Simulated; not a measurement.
Entries from a set of simulations; values are calculated unless marked as measured.

```json
{"subject": "ErOs2Pb2, from a guessed structure to a relaxed one", "lattice_ang": [[-2.1783, 2.1783, 5.8708], [2.1783, -2.1783, 5.8708], [2.1783, 2.1783, -5.8708]], "atoms": [["Pb", 0.6215, 0.6215, 1.0], ["Pb", 0.3785, 0.3785, 1.0], ["Os", 0.25, 0.75, 0.5], ["Os", 0.75, 0.25, 0.5], ["Er", 0.0, 0.0, 1.0]], "method": "DFT, PBEsol, plane-wave PAW, default files, scalar-relativistic, ferromagnetic start, cell and ions relaxed at zero pressure (and 1 further level or step)", "program": "unnamed code", "settings_of_one_run": "cutoff 420 eV, 8×8×8 k-mesh, Fermi-Dirac occupations, smearing width 0.05 eV, collinear spin, starting moments 0 0 1 1 3 μB", "cost": "2 runs, 6.1 min in all on 4 threads of Intel Xeon Platinum 8375C at 2.90GHz (Ice Lake), shared host (the runs of this entry)", "notes": "In doubt: a part-filled 4f shell, where there is one, can sit in one of many states, so energies may not be the lowest and differences between runs may mislead; derivatives with an open 4f shell can jump between states, which bears on forces and vibrations. The run is spin-polarised, with a total moment of 2.44 μB a cell (absolute 2.48). The f shell may be open and has no Hubbard U, so its place in energy and the volume are uncertain. Bands cross the Fermi level, so it is a metal or semimetal at this level. Spin-orbit coupling is left out, which can matter for elements this heavy.", "results": {"space_group_relaxed": "I4/mmm", "conventional_cell": "a = 4.357, b = 4.357, c = 11.742 Å; α = 90.0°, β = 90.0°, γ = 90.0°", "volume_per_atom": "22.28 Å³ (guess 23.35)", "total_moment": "2.44 μB in the cell of 5 atoms"}}
```

[Logs are printed without paths, hosts, clocks, repeated set-up lines and the standing remarks that a program may print on its own settings, such as how far it seeks lower states.]

[Hosts, paths, dates, database ids (printed as entryN), source tags and the programs' standing remarks are cut or masked in the printed files.]
